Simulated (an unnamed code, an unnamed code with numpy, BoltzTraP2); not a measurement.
**LuSb (invented, started as zincblende): deformation potentials from strained cells**

What does a small strain do to the gap and valleys of LuSb (invented, started as zincblende)? The cell was relaxed beforehand at this level; its volume lies 30.1 % under that of the starting entry.

Main program and level: unnamed code; DFT PBEsol, scalar-relativistic, plane waves, PAW.

Report form: the programs' logs are mostly left out.

### Step 1. Starting point

It takes space group F-43m (No. 216, cubic). Conventional cell: a = 6.745 Å, b = 6.745 Å, c = 6.745 Å, α = 90.00°, β = 90.00°, γ = 90.00°. Nearest to Lu lie 4 Sb at 2.92 Å. Nearest to Sb lie 4 Lu at 2.92 Å. Farther neighbours are not listed.

Structure file:

```cif
data_structure
_symmetry_space_group_name_H-M 'P 1'
_symmetry_Int_Tables_number 1
_cell_length_a 4.7697
_cell_length_b 4.7697
_cell_length_c 4.7697
_cell_angle_alpha 60.000
_cell_angle_beta 60.000
_cell_angle_gamma 60.000
_cell_volume 76.73
loop_
_atom_site_label
_atom_site_type_symbol
_atom_site_fract_x
_atom_site_fract_y
_atom_site_fract_z
_atom_site_occupancy
Lu1 Lu 0.00000 0.00000 0.00000 1
Sb2 Sb 0.75000 0.75000 0.75000 1
```

### Step 2. Tighter thresholds

The runs that follow take small differences, which need a base closer to rest than an ordinary relaxation gives.

File input.yaml:

```yaml
crystal:
  lattice:
    - [0.0, 3.3726785384, 3.3726785384]
    - [3.3726785384, 0.0, 3.3726785384]
    - [3.3726785384, 3.3726785384, 0.0]
  atoms:
    - { symbol: Lu, position: [0.0, 0.0, 0.0] }
    - { symbol: Sb, position: [0.75, 0.75, 0.75] }
kpoints:
  mp_grid: { grid: [8, 8, 8] }
hamiltonian:
  xc: pbesol
scf:
  occupations: { method: fixed }
output:
  forces: true
  stress: true
  eigenvalues: true
relax:
  adjacent_minimum: "off"
  f_tol: 0.001
  max_steps: 60
  cell: { stress_tol: 0.01 }
```

The run is started by

```sh
> dft run input.yaml --threads 2 --pin off --max-ram 5120MiB --backend cpu --events-out ev --progress --plain --runs-dir out
```

The job ended after 14 s (2 threads of Arm Neoverse V2, shared host; peak memory 0.4 GiB).

Little changed from the start: no atom moved by 0.005 Å and no cell edge by 0.1 %.

This step gave:

- free energy: -21020.4252 eV
- pressure: -1.10e-5 GPa
- energy per atom: -10510.2126 eV
- volume per atom: 38.34 Å³
- VBM k: 0, -0.5, -0.5
- CBM k: 0, -0.5, -0.5
- gap on the ground-state mesh: 1.450 eV
- direct gap on the ground-state mesh: 1.450 eV

### Step 3. Curvature at the band edges

Central differences along 13 directions give the curvature at each extremum. Two step lengths are used, which the caption names.

File input.yaml:

```yaml
crystal:
  lattice:
    - [0.0, 3.3719777722, 3.3719777722]
    - [3.3719777722, 0.0, 3.3719777722]
    - [3.3719777722, 3.3719777722, 0.0]
  atoms:
    - { symbol: Lu, position: [0.0, 0.0, 0.0] }
    - { symbol: Sb, position: [0.75, 0.75, 0.75] }
kpoints:
  mp_grid: { grid: [8, 8, 8] }
hamiltonian:
  xc: pbesol
scf:
  occupations: { method: gaussian, width: 0.01 }
  n_extra_bands: 8
output:
  eigenvalues: true
  eigenstates:
    kpoints:
      - [0.0, -0.5, -0.5]
      - [0.0, -0.495706665, -0.495706665]
      - [0.004293335, -0.5, -0.495706665]
      - [0.004293335, -0.495706665, -0.5]
      - [0.003035847, -0.496964153, -0.493928307]
      - [-0.003035847, -0.496964153, -0.5]
      - [0.003035847, -0.493928307, -0.496964153]
      - [-0.003035847, -0.5, -0.496964153]
      [... 98 more points cut here ...]
checkpoint:
  read: start.run
  write: ck
  compress: false
  write_wavefunctions: false
  write_every: 100000
```

Run time: 14 s. Hardware: 2 threads; peak memory 0.38 GiB; 27 s of CPU time.

This step gave:

```
gap                             : 1.450 eV
least direct gap at the extrema : 1.450 eV
```

Principal masses from central differences at 0.008 and 0.03 1/Å; none where several bands meet, where no mass tensor could be fitted or where the gap at the point is too small for a parabola. Band extrema:

```csv
band,point,k1,k2,k3,valleys in the zone,degeneracy,E - E_VBM (eV),direct gap there (eV),m1 (m_e),m2 (m_e),m3 (m_e),DOS mass of one valley (m_e),conductivity mass (m_e),non-parabolicity (1/eV)
conduction,X,0,-0.5,-0.5,3,1,1.45,1.45,1.18,1.18,1.26,1.21,1.21,-
valence,X,0,-0.5,-0.5,3,2,0,1.45,-,-,-,-,-,-
```

The refined gap is 1.450 eV, within a few meV of the value on the ground-state mesh. Spin–orbit coupling is left out, and with these heavy atoms it can move the edges and change the masses.

### Step 4. Strained cell: uniform, +0.5 %

Uniform scaling of the cell gives the volume potentials and the stiffness against it.

The cell differs from the one that the last finished run ended in (a 4.769 → 4.793 Å, b 4.769 → 4.793 Å, c 4.769 → 4.793 Å).

File input.yaml:

```yaml
crystal:
  lattice:
    - [0.0, 3.388837661, 3.388837661]
    - [3.388837661, 0.0, 3.388837661]
    - [3.388837661, 3.388837661, 0.0]
  atoms:
    - { symbol: Lu, position: [0.0, 0.0, 0.0] }
    - { symbol: Sb, position: [0.75, 0.75, 0.75] }
kpoints:
  mp_grid: { grid: [6, 6, 6] }
hamiltonian:
  xc: pbesol
scf:
  occupations: { method: gaussian, width: 0.01 }
  n_extra_bands: 7
output:
  forces: true
  stress: true
  eigenvalues: true
  eigenstates:
    kpoints:
      - [0.0, 0.5, 0.5]
      - [0.5, 0.0, 0.5]
      - [0.5, 0.5, 0.0]
      - [0.0, 0.5, 0.5]
      - [0.5, 0.0, 0.5]
      - [0.5, 0.5, 0.0]
  write_potential: true
  volumetric_format: npy
```

Elapsed: 3.4 s, on 2 threads; peak memory 0.36 GiB.

From the run's Fermi level; bands 1 to 20 are filled. Levels at the listed points:

```csv
k1,k2,k3,band 18 (eV),band 19 (eV),band 20 (eV),band 21 (eV),band 22 (eV),band 23 (eV)
0,0.5,0.5,-3.024,-0.7349,-0.7349,0.7349,1.688,3.14
0.5,0,0.5,-3.024,-0.7349,-0.7349,0.7349,1.688,3.14
0.5,0.5,0,-3.024,-0.7349,-0.7349,0.7349,1.688,3.14
0,0.5,0.5,-3.024,-0.7349,-0.7349,0.7349,1.688,3.14
0.5,0,0.5,-3.024,-0.7349,-0.7349,0.7349,1.688,3.14
0.5,0.5,0,-3.024,-0.7349,-0.7349,0.7349,1.688,3.14
```

The pressure is -0.61 GPa.

The run ends at a pressure of -0.61 GPa.

### Step 5. Strained cell: uniform, -0.5 %

The same strain reversed: the difference of the two runs gives the linear term.

The cell differs from the one that the last finished run ended in (a 4.793 → 4.745 Å, b 4.793 → 4.745 Å, c 4.793 → 4.745 Å).

Edit input.yaml of step 4 so:

```diff
@@ -2,5 +2,5 @@
   lattice:
-    - [0.0, 3.388837661, 3.388837661]
-    - [3.388837661, 0.0, 3.388837661]
-    - [3.388837661, 3.388837661, 0.0]
+    - [0.0, 3.3551178833, 3.3551178833]
+    - [3.3551178833, 0.0, 3.3551178833]
+    - [3.3551178833, 3.3551178833, 0.0]
   atoms:
```

Wall time 3.8 s (2 threads); peak memory 0.36 GiB; 7.2 s of CPU time.

From the run's Fermi level; bands 1 to 20 are filled. Levels at the listed points:

```csv
k1,k2,k3,band 18 (eV),band 19 (eV),band 20 (eV),band 21 (eV),band 22 (eV),band 23 (eV)
0,0.5,0.5,-3.071,-0.7142,-0.7142,0.7141,1.745,3.21
0.5,0,0.5,-3.071,-0.7142,-0.7142,0.7141,1.745,3.21
0.5,0.5,0,-3.071,-0.7142,-0.7142,0.7141,1.745,3.21
0,0.5,0.5,-3.071,-0.7142,-0.7142,0.7141,1.745,3.21
0.5,0,0.5,-3.071,-0.7142,-0.7142,0.7141,1.745,3.21
0.5,0.5,0,-3.071,-0.7142,-0.7142,0.7141,1.745,3.21
```

The pressure is 0.65 GPa.

The run ends at a pressure of 0.65 GPa.

### Step 6. Strained cell: along z, +0.5 %

A stretch along z lowers the symmetry: it can split degenerate edges and shift valleys on the z axis against those on x and y.

The cell differs from the one that the last finished run ended in (a 4.745 → 4.781 Å, b 4.745 → 4.781 Å, c 4.745 → 4.769 Å).

Edit input.yaml of step 5 so:

```diff
@@ -2,5 +2,5 @@
   lattice:
-    - [0.0, 3.3551178833, 3.3551178833]
-    - [3.3551178833, 0.0, 3.3551178833]
-    - [3.3551178833, 3.3551178833, 0.0]
+    - [0.0, 3.3719777722, 3.388837661]
+    - [3.3719777722, 0.0, 3.388837661]
+    - [3.3719777722, 3.3719777722, 0.0]
   atoms:
```

The job ended after 5.6 s (2 threads; peak memory 0.4 GiB).

From the run's Fermi level; bands 1 to 20 are filled. Levels at the listed points:

```csv
k1,k2,k3,band 18 (eV),band 19 (eV),band 20 (eV),band 21 (eV),band 22 (eV),band 23 (eV)
0,0.5,0.5,-3.038,-0.7418,-0.7357,0.7272,1.7,3.159
0.5,0,0.5,-3.038,-0.7418,-0.7357,0.7272,1.7,3.159
0.5,0.5,0,-3.055,-0.7187,-0.7187,0.7186,1.708,3.161
0,0.5,0.5,-3.038,-0.7418,-0.7357,0.7272,1.7,3.159
0.5,0,0.5,-3.038,-0.7418,-0.7357,0.7272,1.7,3.159
0.5,0.5,0,-3.055,-0.7187,-0.7187,0.7186,1.708,3.161
```

At this level the gap is 1.44 eV on the k-mesh of the self-consistent run, which can miss the band edges.

### Step 7. Strained cell: along z, -0.5 %

The opposite sign, so that central differences cancel the even orders.

The cell differs from the one that the last finished run ended in (a 4.781 → 4.757 Å, b 4.781 → 4.757 Å, γ 59.8 → 60.2°).

Edit input.yaml of step 6 so:

```diff
@@ -2,4 +2,4 @@
   lattice:
-    - [0.0, 3.3719777722, 3.388837661]
-    - [3.3719777722, 0.0, 3.388837661]
+    - [0.0, 3.3719777722, 3.3551178833]
+    - [3.3719777722, 0.0, 3.3551178833]
     - [3.3719777722, 3.3719777722, 0.0]
```

Elapsed: 5.6 s, on 2 threads; peak memory 0.39 GiB.

From the run's Fermi level; bands 1 to 20 are filled. Levels at the listed points:

```csv
k1,k2,k3,band 18 (eV),band 19 (eV),band 20 (eV),band 21 (eV),band 22 (eV),band 23 (eV)
0,0.5,0.5,-3.065,-0.721,-0.7149,0.7149,1.725,3.184
0.5,0,0.5,-3.065,-0.721,-0.7149,0.7149,1.725,3.184
0.5,0.5,0,-3.047,-0.7382,-0.7382,0.7237,1.717,3.182
0,0.5,0.5,-3.065,-0.721,-0.7149,0.7149,1.725,3.184
0.5,0,0.5,-3.065,-0.721,-0.7149,0.7149,1.725,3.184
0.5,0.5,0,-3.047,-0.7382,-0.7382,0.7237,1.717,3.182
```

The run ends at a pressure of 0.21 GPa.

### Step 8. Strained cell: shear along [111], +0.5 %

A shear along [111] gives the trigonal potential and C44. The ions follow it, since the sublattices can shift against each other.

The cell differs from the one that the last finished run ended in (a 4.757 → 4.793 Å, b 4.757 → 4.793 Å, c 4.769 → 4.793 Å, α 59.9 → 59.3°, β 59.9 → 59.3°, γ 60.2 → 59.3°).

input.yaml, the sections that differ from step 7:

```yaml
crystal:
  lattice:
    - [0.0337197777, 3.388837661, 3.388837661]
    - [3.388837661, 0.0337197777, 3.388837661]
    - [3.388837661, 3.388837661, 0.0337197777]
  atoms:
    - { symbol: Lu, position: [0.0, 0.0, 0.0] }
    - { symbol: Sb, position: [0.75, 0.75, 0.75] }
relax:
  adjacent_minimum: "off"
  f_tol: 0.002
  max_steps: 30
# kpoints, hamiltonian, scf, output: as in step 7
```

Wall time 21 s (2 threads); peak memory 0.42 GiB.

From the run's Fermi level; bands 1 to 20 are filled. Levels at the listed points:

```csv
k1,k2,k3,band 18 (eV),band 19 (eV),band 20 (eV),band 21 (eV),band 22 (eV),band 23 (eV)
0,0.5,0.5,-3.064,-0.7768,-0.7077,0.7077,1.7,3.157
0.5,0,0.5,-3.064,-0.7768,-0.7077,0.7077,1.7,3.157
0.5,0.5,0,-3.064,-0.7768,-0.7077,0.7077,1.7,3.157
0,0.5,0.5,-3.064,-0.7768,-0.7077,0.7077,1.7,3.157
0.5,0,0.5,-3.064,-0.7768,-0.7077,0.7077,1.7,3.157
0.5,0.5,0,-3.064,-0.7768,-0.7077,0.7077,1.7,3.157
```

The relaxation ends 1.0 meV an atom lower, with a largest force component of 9.3e-5 eV/Å.

### Step 9. Strained cell: shear along [111], -0.5 %

The cell differs from the one that the last finished run ended in (a 4.793 → 4.745 Å, b 4.793 → 4.745 Å, c 4.793 → 4.745 Å, α 59.3 → 60.7°, β 59.3 → 60.7°, γ 59.3 → 60.7°).

Edit input.yaml of step 8 so:

```diff
@@ -2,5 +2,5 @@
   lattice:
-    - [0.0337197777, 3.388837661, 3.388837661]
-    - [3.388837661, 0.0337197777, 3.388837661]
-    - [3.388837661, 3.388837661, 0.0337197777]
+    - [-0.0337197777, 3.3551178833, 3.3551178833]
+    - [3.3551178833, -0.0337197777, 3.3551178833]
+    - [3.3551178833, 3.3551178833, -0.0337197777]
   atoms:
```

Wall time 20 s (2 threads); peak memory 0.41 GiB; 39 s of CPU time.

From the run's Fermi level; bands 1 to 20 are filled. Levels at the listed points:

```csv
k1,k2,k3,band 18 (eV),band 19 (eV),band 20 (eV),band 21 (eV),band 22 (eV),band 23 (eV)
0,0.5,0.5,-3.064,-0.7755,-0.7082,0.7082,1.701,3.156
0.5,0,0.5,-3.064,-0.7755,-0.7082,0.7082,1.701,3.156
0.5,0.5,0,-3.064,-0.7755,-0.7082,0.7082,1.701,3.156
0,0.5,0.5,-3.064,-0.7755,-0.7082,0.7082,1.701,3.156
0.5,0,0.5,-3.064,-0.7755,-0.7082,0.7082,1.701,3.156
0.5,0.5,0,-3.064,-0.7755,-0.7082,0.7082,1.701,3.156
```

The relaxation ends 1.1 meV an atom lower, with a largest force component of 3.2e-4 eV/Å.

### Step 10. Deformation potentials

Levels of different cells share no zero. Differences between bands need none; single edges are taken against the potential at the nuclei and a deep semicore band.

This step: DFT PBEsol, scalar-relativistic, plane waves, PAW (unnamed code with numpy post-processing).

Numbers from this step:

```
bulk modulus                            : 42.2 GPa
conduction volume potential             : 4.088 eV, from the deepest semicore band
valence volume potential                : 2.704 eV, from the deepest semicore band
C11                                     : 44.6 GPa
C12                                     : 40.9 GPa
C44                                     : 6.3 GPa
Ξu of the X valleys                     : -1.731 eV, Herring-Vogt Xi_u of that conduction valley
volume deformation potential of the gap : 1.385 eV, dE_gap/dlnV
pressure coefficient of the gap         : -32.8 meV/GPa
```

Central differences at +-0.005; hydro per unit volume strain; trig: xy = yz = xz; mean over a degenerate set; potential at the nuclei: smooth potential under a Gaussian of 0.2 Å, mean over atoms; neither reference gives absolute potentials. Deformation, by row:

```csv
strain,band,point,kx (Å⁻¹),ky (Å⁻¹),kz (Å⁻¹),"dE/d(strain), from the electrostatic potential at the nuclei (eV)",the same from the deepest semicore band (eV),lowest branch less the mean (eV),highest branch less the mean (eV)
hydro,conduction,X,-0.932,0,0,2.718,4.088,-,-
hydro,valence,X,-0.932,0,0,1.333,2.704,0,0
zz,conduction,X,-0.932,0,0,3.315,4.671,-,-
zz,conduction,X,0,0,-0.932,1.584,2.94,-,-
zz,valence,X,-0.932,0,0,0.007,1.363,-0.608,0.608
zz,valence,X,0,0,-0.932,4.035,5.39,0,0
trig,conduction,X,-0.932,0,0,-0.005,-0.004,-,-
trig,valence,X,-0.932,0,0,0.005,0.005,-6.817,6.817
```

One per cent more volume, by uniform scaling, moves the gap of 1.45 eV by +14 meV.

### Step 11. Outcome

```
bulk modulus                            : 42.2 GPa
conduction volume potential             : 4.088 eV, from the deepest semicore band
valence volume potential                : 2.704 eV, from the deepest semicore band
C11                                     : 44.6 GPa
C12                                     : 40.9 GPa
C44                                     : 6.3 GPa
Ξu of the X valleys                     : -1.731 eV, Herring-Vogt Xi_u of that conduction valley
volume deformation potential of the gap : 1.385 eV, dE_gap/dlnV
pressure coefficient of the gap         : -32.8 meV/GPa
```

In words: The gap changes by 1.39 eV per unit of uniform volume strain, and by -33 meV per GPa of hydrostatic pressure. Uniform shrinking of the cell narrows the gap. A stretch along a cube axis splits the equivalent conduction valleys, which repopulates them and changes the conductivity mass. Differences between bands need no reference. Shifts of a single edge depend on the reference, and neither one used here is absolute. Spin–orbit coupling is left out, which can shift and split bands of the heavier elements. The structure was built on a prototype and is not known to exist; its stability against other structures was not tested.

[Launcher and loader lines and one remark on files are left out of these logs.]

[Logs are printed without paths, hosts, clocks, repeated set-up lines and the standing remarks that a program may print on its own settings, such as how far it seeks lower states.]

[Hosts, paths, dates, database ids (printed as entryN), source tags and the programs' standing remarks are cut or masked in the printed files.]
